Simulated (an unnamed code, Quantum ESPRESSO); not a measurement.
# ZnCd (Pm-3m): faulty phonon inputs

What do faulty inputs do to a phonon run on ZnCd (Pm-3m)?

Program: Quantum ESPRESSO 7.5. Level of theory: DFT PBE, scalar-relativistic, plane waves, JTH PAW pseudopotentials. Results are calculated unless marked as measured.

The structure was built from a prototype and need not be the compound's stable phase.

### Step 1. Starting point

It takes space group Pm-3m (No. 221, cubic). The conventional cell has a = 3.390 Å, b = 3.390 Å, c = 3.390 Å, α = 90.00°, β = 90.00°, γ = 90.00°. Cd has 8 Zn at 2.94 Å nearest. Nearest to Zn lie 8 Cd at 2.94 Å. Farther neighbours are not listed.

### Step 2. Ground state

Perturbation theory inherits every error of the wavefunctions, so the threshold is set near the limit of the arithmetic. Occupations are smeared.

Contents of scf.in:

```
&CONTROL
  calculation = 'scf'
  prefix      = 'x'
  outdir      = './tmp'
  pseudo_dir  = './pseudo'
  tprnfor     = .true.
  tstress     = .true.
/
&SYSTEM
  ibrav       = 1
  celldm(1)   = 6.40589987
  nat         = 2
  ntyp        = 2
  ecutwfc     = 50.0
  ecutrho     = 250.0
  occupations = 'smearing'
  smearing    = 'mv'
  degauss     = 0.02
/
&ELECTRONS
  conv_thr         = 1.0d-12
  mixing_beta      = 0.7
  electron_maxstep = 100
/
ATOMIC_SPECIES
 Cd    112.4140  Cd.upf
 Zn     65.3800  Zn.upf
ATOMIC_POSITIONS crystal
 Cd     0.000000000   0.000000000   0.000000000
 Zn     0.500000000   0.500000000   0.500000000
K_POINTS automatic
 12 12 12 0 0 0
```

On the command line:

```
$ OMP_NUM_THREADS=1 mpirun -n 4 pw.x -nk 4 -in scf.in > scf.out
```

What it wrote:

```text
[banners, grids, parts of the stress and lines that vanish by symmetry left out]
Program PWSCF v.7.5
     file Cd.upf: wavefunction(s)  0S 5P 0P 4D 0D renormalized
     file Zn.upf: wavefunction(s)  0S 0P 0P 3D 0D renormalized
[...]
kinetic-energy cutoff     =      50.0000  Ry
     charge density cutoff     =     250.0000  Ry
     scf convergence threshold =      1.0E-12
[...]
Exchange-correlation= SLA PW PBX PBC
                           (   1   4   3   4   0   0   0)
[...]
48 Sym. Ops., with inversion, found
[...]
number of k points=    84  Marzari-Vanderbilt smearing, width (Ry)=  0.0200
[...]
c_bands:  1 eigenvalues not converged
     c_bands:  1 eigenvalues not converged
[...]
c_bands:  1 eigenvalues not converged
     c_bands:  2 eigenvalues not converged
     c_bands:  1 eigenvalues not converged
[...]
End of self-consistent calculation
[...]
the Fermi energy is    11.6377 ev
!    total energy              =    -625.70009744 Ry
[...]
convergence has been achieved in  16 iterations
[...]
atom    1 type  1   force =     0.00000000    0.00000000    0.00000000
     atom    2 type  2   force =     0.00000000    0.00000000    0.00000000
     Total force =     0.000000     Total SCF correction =     0.000000
[...]
total   stress  (Ry/bohr**3)                   (kbar)     P=        0.15
[...]
XML data file, charge density, pseudopotentials, collected wavefunctions

   JOB DONE.
```

Wall time 21 s (4 MPI ranks of Arm Neoverse V1, shared host).

This step gave:

```yaml
volume_per_atom: 19.48 Å³
pressure: 0.015 GPa
gap_on_the_k_mesh: 0 eV
```

The cell stands at 0.015 GPa, close enough for phonons.

### Step 3. Linear response at Γ

At q = 0 one unit cell holds all displacements; symmetry groups them into irreducible representations that are solved one by one. With smeared occupations no response to a homogeneous field can be asked.

Contents of ph.in:

```
phonons
&INPUTPH
  prefix       = 'x'
  outdir       = './tmp'
  fildyn       = 'g.dyn'
  tr2_ph       = 1.0d-18
  alpha_mix(1) = 0.4
  nmix_ph      = 8
/
0.000000000000 0.000000000000 0.000000000000
```

On the command line:

```
$ OMP_NUM_THREADS=1 mpirun -n 4 ph.x -nk 4 -in ph.in > ph.out
```

What it wrote:

```text
[banners, grids, parts of the stress and lines that vanish by symmetry left out]
[banner, memory and clock lines left out]
Program PHONON v.7.5

     ./tmp/x.save/

     file Cd.upf: wavefunction(s)  0S 5P 0P 4D 0D renormalized
     file Zn.upf: wavefunction(s)  0S 0P 0P 3D 0D renormalized

     IMPORTANT: XC functional enforced from input :
     Exchange-correlation= PBE
                           (   1   4   3   4   0   0   0)
     Any further DFT definition will be discarded
     Please, verify this is what you really want

     G-vector sticks info

     Reading collected, re-writing distributed wavefunctions in ./tmp/

     Number and degeneracy of irreps per q-point
       N         xq(1)         xq(2)         xq(3)   N irreps
       1   0.000000000   0.000000000   0.000000000       2
        3   3

     Calculation of q =    0.0000000   0.0000000   0.0000000

     phonons

     bravais-lattice index     =            1
     lattice parameter (alat)  =       6.4059  a.u.
     unit-cell volume          =     262.8696 (a.u.)^3
     number of atoms/cell      =            2
     number of atomic types    =            2
     kinetic-energy cut-off    =      50.0000  Ry
     charge density cut-off    =     250.0000  Ry
     convergence threshold     =      1.0E-18
     beta                      =       0.4000
     number of iterations used =            8
     Exchange-correlation= PBE
                           (   1   4   3   4   0   0   0)

     celldm(1)=    6.40590  celldm(2)=    0.00000  celldm(3)=    0.00000
     celldm(4)=    0.00000  celldm(5)=    0.00000  celldm(6)=    0.00000

     crystal axes: (cart. coord. in units of alat)
               a(1) = (  1.0000  0.0000  0.0000 )
               a(2) = (  0.0000  1.0000  0.0000 )
               a(3) = (  0.0000  0.0000  1.0000 )

     reciprocal axes: (cart. coord. in units 2 pi/alat)
               b(1) = (  1.0000  0.0000  0.0000 )
               b(2) = (  0.0000  1.0000  0.0000 )
               b(3) = (  0.0000  0.0000  1.0000 )

     Atoms inside the unit cell:

     Cartesian axes

     site n.  atom      mass           positions (alat units)
        1  Cd    112.4140   tau(    1) = (    0.00000    0.00000    0.00000  )
        2  Zn     65.3800   tau(    2) = (    0.50000    0.50000    0.50000  )

     Computing dynamical matrix for
                    q = (   0.0000000   0.0000000   0.0000000 )

     49 Sym.Ops. (with q -> -q+G )

     G cutoff =  259.8607  (  17461 G-vectors)     FFT grid: ( 36, 36, 36)
     G cutoff =  207.8885  (  12533 G-vectors)  smooth grid: ( 30, 30, 30)

     number of k points=    84  Marzari-Vanderbilt smearing, width (Ry)=  0.0200
                       cart. coord. in units 2pi/alat
        k(    1) = (   0.0000000   0.0000000   0.0000000), wk =   0.0011574
        k(    2) = (   0.0000000   0.0000000   0.0833333), wk =   0.0069444
        k(    3) = (   0.0000000   0.0000000   0.1666667), wk =   0.0069444
        [... further k-points left out ...]

     PseudoPot. # 1 for Cd read from file:
     ./pseudo/Cd.upf
     Pseudo is Projector augmented-wave + core cor, Zval = 12.0
     Shape of augmentation charge: BESSEL
     Using radial grid of 1087 points,  6 beta functions with:
                l(1) =   0
                l(2) =   0
                l(3) =   1
                l(4) =   1
                l(5) =   2
                l(6) =   2
     Q(r) pseudized with 0 coefficients

     PseudoPot. # 2 for Zn read from file:
     ./pseudo/Zn.upf
     Pseudo is Projector augmented-wave + core cor, Zval = 12.0
     Shape of augmentation charge: SINC**2
     Using radial grid of 1049 points,  6 beta functions with:
                l(1) =   0
                l(2) =   0
                l(3) =   1
                l(4) =   1
                l(5) =   2
                l(6) =   2
     Q(r) pseudized with 0 coefficients

     Mode symmetry, O_h (m-3m)  point group:

     Atomic displacements:
     There are    2 irreducible representations

     Representation     1      3 modes -  To be done

     Representation     2      3 modes -  To be done

     Alpha used in Ewald sum =   2.4000

     Representation #   1 modes #   1   2   3

     Self-consistent Calculation
      iter #   1   av.it.:   8.1
      thresh= 1.000E-02 alpha_mix =  0.400 |ddv_scf|^2 =  3.630E-06
      iter #   2   av.it.:  14.0
      thresh= 1.905E-04 alpha_mix =  0.400 |ddv_scf|^2 =  3.509E-07
      iter #   3   av.it.:  15.4
      thresh= 5.924E-05 alpha_mix =  0.400 |ddv_scf|^2 =  1.486E-08
      iter #   4   av.it.:  16.2
      thresh= 1.219E-05 alpha_mix =  0.400 |ddv_scf|^2 =  5.745E-10
      iter #   5   av.it.:  16.2
      thresh= 2.397E-06 alpha_mix =  0.400 |ddv_scf|^2 =  4.501E-12
      iter #   6   av.it.:  15.7
      thresh= 2.122E-07 alpha_mix =  0.400 |ddv_scf|^2 =  1.031E-12
      iter #   7   av.it.:  16.3
      thresh= 1.015E-07 alpha_mix =  0.400 |ddv_scf|^2 =  3.368E-15
      iter #   8   av.it.:  16.4
      thresh= 5.803E-09 alpha_mix =  0.400 |ddv_scf|^2 =  1.244E-16
      iter #   9   av.it.:  16.3
      thresh= 1.115E-09 alpha_mix =  0.400 |ddv_scf|^2 =  1.009E-18
      iter #  10   av.it.:  17.1
      thresh= 1.004E-10 alpha_mix =  0.400 |ddv_scf|^2 =  3.677E-21

     End of self-consistent calculation

     Convergence has been achieved

     Representation #   2 modes #   4   5   6

     Self-consistent Calculation
      iter #   1   av.it.:   7.9
      thresh= 1.000E-02 alpha_mix =  0.400 |ddv_scf|^2 =  2.393E-06
      iter #   2   av.it.:  14.3
      thresh= 1.547E-04 alpha_mix =  0.400 |ddv_scf|^2 =  1.661E-07
      iter #   3   av.it.:  15.4
      thresh= 4.075E-05 alpha_mix =  0.400 |ddv_scf|^2 =  3.990E-09
      iter #   4   av.it.:  16.3
      thresh= 6.317E-06 alpha_mix =  0.400 |ddv_scf|^2 =  1.390E-10
      iter #   5   av.it.:  16.1
      thresh= 1.179E-06 alpha_mix =  0.400 |ddv_scf|^2 =  3.631E-12
      iter #   6   av.it.:  15.9
      thresh= 1.906E-07 alpha_mix =  0.400 |ddv_scf|^2 =  2.742E-13
      iter #   7   av.it.:  16.9
      thresh= 5.237E-08 alpha_mix =  0.400 |ddv_scf|^2 =  1.129E-15
      iter #   8   av.it.:  15.9
      thresh= 3.360E-09 alpha_mix =  0.400 |ddv_scf|^2 =  1.894E-16
      iter #   9   av.it.:  16.5
      thresh= 1.376E-09 alpha_mix =  0.400 |ddv_scf|^2 =  2.253E-19

     End of self-consistent calculation

     Convergence has been achieved

     Number of q in the star =    1
     List of q in the star:
          1   0.000000000   0.000000000   0.000000000

     Diagonalizing the dynamical matrix

     q = (    0.000000000   0.000000000   0.000000000 )

 **************************************************************************
     freq (    1) =      -0.576018 [THz] =     -19.213883 [cm-1]
     freq (    2) =      -0.576018 [THz] =     -19.213883 [cm-1]
     freq (    3) =      -0.576018 [THz] =     -19.213883 [cm-1]
     freq (    4) =       3.046739 [THz] =     101.628281 [cm-1]
     freq (    5) =       3.046739 [THz] =     101.628281 [cm-1]
     freq (    6) =       3.046739 [THz] =     101.628281 [cm-1]
 **************************************************************************

     Mode symmetry, O_h (m-3m)  point group:

     freq (   1-   3) =        -19.2  [cm-1]   --> T_1u G_15  G_4- I
     freq (   4-   6) =        101.6  [cm-1]   --> T_1u G_15  G_4- I
```

Wall time 3.3 min (4 MPI ranks).

Read from the output:

```yaml
largest_acoustic_frequency_at_the_zone_centre_before_the_sum_rule: -19.21 cm⁻¹
highest_optical_zone_centre_mode_no_lo_to_term: 101.6 cm⁻¹
lowest_optical_zone_centre_mode: 101.6 cm⁻¹
```

The acoustic modes at Γ come out as far as 19.2 cm⁻¹ from zero, where they should vanish, a sizeable error of basis and grid.

### Step 4. Linear response at Γ: a prefix that no ground state has

A fault is put into the input on purpose.

It starts from a fresh copy of the ground state of step 2.

Contents of ph.in:

```
phonons
&INPUTPH
  prefix       = 'y'
  outdir       = './tmp'
  fildyn       = 'b.dyn'
  tr2_ph       = 1.0d-18
  alpha_mix(1) = 0.4
  nmix_ph      = 8
/
0.000000000000 0.000000000000 0.000000000000
```

What it wrote:

```text
[banner, memory and clock lines left out]
Program PHONON v.7.5

     ./tmp/y.save/
     Message from routine qexsd_readschema :
     xml data file ./tmp/y.save/data-file-schema.xml not found

 %%%%%%%%%%%%%%%%%%%%%%%%%%%%%%%%%%%%%%%%%%%%%%%%%%%%%%%%%%%%%%%%%%%%%%%%%%%%%%
     Error in routine read_xml_file (1):
     fatal error reading xml file
 %%%%%%%%%%%%%%%%%%%%%%%%%%%%%%%%%%%%%%%%%%%%%%%%%%%%%%%%%%%%%%%%%%%%%%%%%%%%%%

     stopping ...
```

It took 0.48 s on 4 MPI ranks.

The program refused the input: “Error in routine read_xml_file (1): fatal error reading xml file”.

The fault: a prefix that no ground state has.

prefix and outdir have to be those of the pw.x run.

### Step 5. Linear response at Γ: no slash after the namelist

It starts from a fresh copy of the ground state of step 2.

Contents of ph.in:

```
phonons
&INPUTPH
  prefix       = 'x'
  outdir       = './tmp'
  fildyn       = 'b.dyn'
  tr2_ph       = 1.0d-18
  alpha_mix(1) = 0.4
  nmix_ph      = 8

0.000000000000 0.000000000000 0.000000000000
```

What it wrote:

```text
[banner, memory and clock lines left out]
Program PHONON v.7.5

 %%%%%%%%%%%%%%%%%%%%%%%%%%%%%%%%%%%%%%%%%%%%%%%%%%%%%%%%%%%%%%%%%%%%%%%%%%%%%%
     Error in routine  read_namelists (1):
      bad line in namelist &inputph: "0.000000000000 0.000000000000 0.000000000000" (error could be in the previous line)
 %%%%%%%%%%%%%%%%%%%%%%%%%%%%%%%%%%%%%%%%%%%%%%%%%%%%%%%%%%%%%%%%%%%%%%%%%%%%%%

     stopping ...
```

Run time: 0.73 s. Hardware: 4 MPI ranks.

The program refused the input: “Error in routine read_namelists (1): bad line in namelist &inputph: "0.000000000000 0.000000000000 0.000000000000" (error could be in the previous line)”.

The fault: no slash after the namelist.

A Fortran namelist ends with a slash.

### Step 6. Summary of results

| Property | Result |
| --- | --- |
| A prefix that no ground state has (ph.x) | refused: Error in routine read_xml_file (1): fatal error reading xml file |
| No slash after the namelist (ph.x) | refused: Error in routine read_namelists (1): bad line in namelist &inputph: "0.000000000000 0.000000000000 0.000000000000" (error could be in the previous line) |

What this shows: An error message ends the chain for a prefix that no ground state has and no slash after the namelist.

[Host names and launcher messages were left out of these logs when they were recorded.]

[Logs are printed without paths, hosts, clocks, repeated set-up lines and the standing remarks that a program may print on its own settings, such as how far it seeks lower states.]

[Hosts, paths, dates, database ids (printed as entryN), source tags and the programs' standing remarks are cut or masked in the printed files.]
